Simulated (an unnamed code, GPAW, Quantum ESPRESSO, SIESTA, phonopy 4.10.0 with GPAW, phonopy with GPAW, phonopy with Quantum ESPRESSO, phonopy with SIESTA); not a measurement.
# RbSbTe3 (Pm-3m): zone-centre modes from displaced atoms, part 2 of 2

Aim: the zone-centre modes of RbSbTe3 (Pm-3m) from the forces on displaced atoms, in more than one program.

Quantum ESPRESSO 7.5; DFT PBE, plane waves, GBRV ultrasoft pseudopotentials (first level; the others are named where they enter).

So far, highest optical zone-centre mode (no LO-TO term) (cm⁻¹): step 5 (force constants by phonopy, Quantum ESPRESSO PBE (own cell)) 38.6; step 8 (from forces to phonons, GPAW PBE (own cell)) 40.0.

The structure was built from a prototype and need not be the compound's stable phase.

## (11) From forces to phonons, GPAW PBE szp(dzp)

The input, phonons.py:

```python
import numpy as np
import phonopy

ph = phonopy.load('phonopy_disp.yaml', produce_fc=False, is_nac=False)
f = np.load('forces.npy')
ph.forces = f - f.mean(axis=1, keepdims=True)
ph.produce_force_constants()
ph.symmetrize_force_constants()
ph.run_qpoints([[0, 0, 0]])
print('THz', np.round(ph.qpoints.frequencies[0], 3))
ph.set_irreps([0, 0, 0], degeneracy_tolerance=0.05)
ph.show_irreps()
```

The run is started by

```bash
python phonons.py
```

Numbers from this step:

```
highest optical zone-centre mode (no LO-TO term) : 47.01 cm⁻¹
lowest optical zone-centre mode                  : -89.19 cm⁻¹
```

No LO-TO term; unit eigenvectors of the mass-weighted matrix. The modes at Γ (shares of kinetic energy by element, %) (negative means imaginary):

```
mode  frequency (cm⁻¹)  symmetry  Rb %  Sb %  Te %
   1             -89.2       T1u     0    66    34
   2             -89.2       T1u     0    66    34
   3             -89.2       T1u     0    66    34
   4             -57.3       T2u     0     0   100
   5             -57.3       T2u     0     0   100
   6             -57.3       T2u     0     0   100
   7               0.0       T1u    14    21    65
   8               0.0       T1u    14    21    65
   9               0.0       T1u    14    21    65
  10              16.1       T1u     5     6    89
  11              16.1       T1u     5     6    89
  12              16.1       T1u     5     6    89
  13              47.0       T1u    81     7    13
  14              47.0       T1u    81     7    13
  15              47.0       T1u    81     7    13
```

The highest optical mode goes from 39 cm⁻¹ in the first level to 47 cm⁻¹ in the same cell.

## (12) The two compared: Quantum ESPRESSO PBE GBRV ultrasoft 40 (own cell) and GPAW PBE szp(dzp)

Worked out from the results:

```
root-mean-square difference : 14.74 cm⁻¹
largest difference          : 27.36 cm⁻¹
```

Optical modes, paired by symmetry label. Frequencies side by side, by row:

```
q (reciprocal lattice)  mode  Quantum ESPRESSO PBE GBRV ultrasoft 40 (own cell) (cm⁻¹)  GPAW PBE szp(dzp) (cm⁻¹)
                 0 0 0     1                                                    -83.75                    -89.19
                 0 0 0     2                                                    -83.75                    -89.19
                 0 0 0     3                                                    -83.75                    -89.19
                 0 0 0     4                                                    -29.94                     -57.3
                 0 0 0     5                                                    -29.94                     -57.3
                 0 0 0     6                                                    -29.94                     -57.3
                 0 0 0    10                                                     11.55                     16.11
                 0 0 0    11                                                     11.55                     16.11
                 0 0 0    12                                                     11.55                     16.11
                 0 0 0    13                                                     38.62                     47.01
                 0 0 0    14                                                     38.62                     47.01
                 0 0 0    15                                                     38.62                     47.01
```

The largest difference on the solved modes is 27.4 cm⁻¹, 33 % of the first level's largest frequency in size, on a mode that goes from 30i to 57i cm⁻¹.

## (13) The ladder

Results are set side by side.

Optical modes at the zone centre, no LO-TO term. Levels:

```
                                            level  volume (Å³/atom)  highest (cm⁻¹)  median (cm⁻¹)  lowest optical (cm⁻¹)  imaginary modes
Quantum ESPRESSO PBE GBRV ultrasoft 40 (own cell)              41.2            38.6           -9.2                  -83.8                6
                          GPAW PBE 500 (own cell)             40.78              40           -5.7                  -82.5                6
                                GPAW PBE szp(dzp)              41.2              47          -20.6                  -89.2                6
```

The highest mode spans 38.6 to 47.0 cm⁻¹ over the rows.

## (14) What came out

| Property | Result |
| --- | --- |
| space group after relaxation | Pm-3m |
| highest and lowest optical mode, Quantum ESPRESSO PBE GBRV ultrasoft 40 (own cell) | 39 and -84 cm⁻¹ |
| highest and lowest optical mode, GPAW PBE 500 (own cell) | 40 and -82 cm⁻¹ |
| highest and lowest optical mode, GPAW PBE szp(dzp) | 47 and -89 cm⁻¹ |
| highest optical zone-centre mode (no LO-TO term) (first level) | 38.6 cm⁻¹ |

**Reading.** With Quantum ESPRESSO PBE the optical modes of RbSbTe3 at the zone centre run from 84i to 39 cm⁻¹, so the structure is a saddle point at this level. In the first level's cell, GPAW PBE szp(dzp) misses Quantum ESPRESSO PBE GBRV ultrasoft 40 by 18 % of its largest frequency in size (root mean square). Each in its own relaxed cell, GPAW PBE 500 misses Quantum ESPRESSO PBE GBRV ultrasoft 40 by 3.5 % of its largest frequency in size (root mean square). GPAW PBE 500 (own cell) and GPAW PBE szp(dzp) stand 18 % apart by the same measure. Imaginary modes count as negative numbers here; near zero a small change of the force constants moves a frequency far, so these shares overstate differences in soft modes and another measure could rank the levels otherwise. The forces of GPAW PBE szp(dzp) don't sum to zero, a ripple of the grid, which takes part in the differences above. Run on this crystal but set aside and not shown: SIESTA PBE TZP (a faulty published potential; it missed the first level by 20 % in the root mean square). Every level has imaginary modes at the zone centre, so this structure is a saddle point. Left out of this account: PBE with numerical atomic orbitals (TZP), PseudoDojo NC converted to PSML, since a potential file or the pair correction is known to be faulty here. What is said of the levels holds for those shown. These are harmonic frequencies at zero temperature: anharmonic shifts and linewidths and thermal expansion are left out. Spin-orbit coupling is left out, which can matter for the heavy elements here. The functional closes or nearly closes the gap here, so the crystal was run with smearing as for a metal, whatever it is in nature. The structure is a hypothetical one, built on a prototype. The electrons are smeared by 0.1 eV in the forces, which acts like an electron temperature; in a metal or semimetal, modes can move by several per cent with it and with the k mesh.

Source: calculation with phonopy 4.10.0 with GPAW.

Wall times in the study that this comes from, which may hold more runs than are used here (PBE, RbSbTe3, 5 atoms), on shared hosts:

| program | run | k-mesh | cutoff | basis | supercell | hardware | wall time |
| --- | --- | --- | --- | --- | --- | --- | --- |
| unnamed code | SCF | 4×4×4 | 420 eV | – | – | 4 threads of Arm Neoverse V1 | 2.1 s |

[Host names and launcher messages were left out of these logs when they were recorded.]

[Logs are printed without paths, hosts, clocks, repeated set-up lines and the standing remarks that a program may print on its own settings, such as how far it seeks lower states.]

[Hosts, paths, dates, database ids (printed as entryN), source tags and the programs' standing remarks are cut or masked in the printed files.]
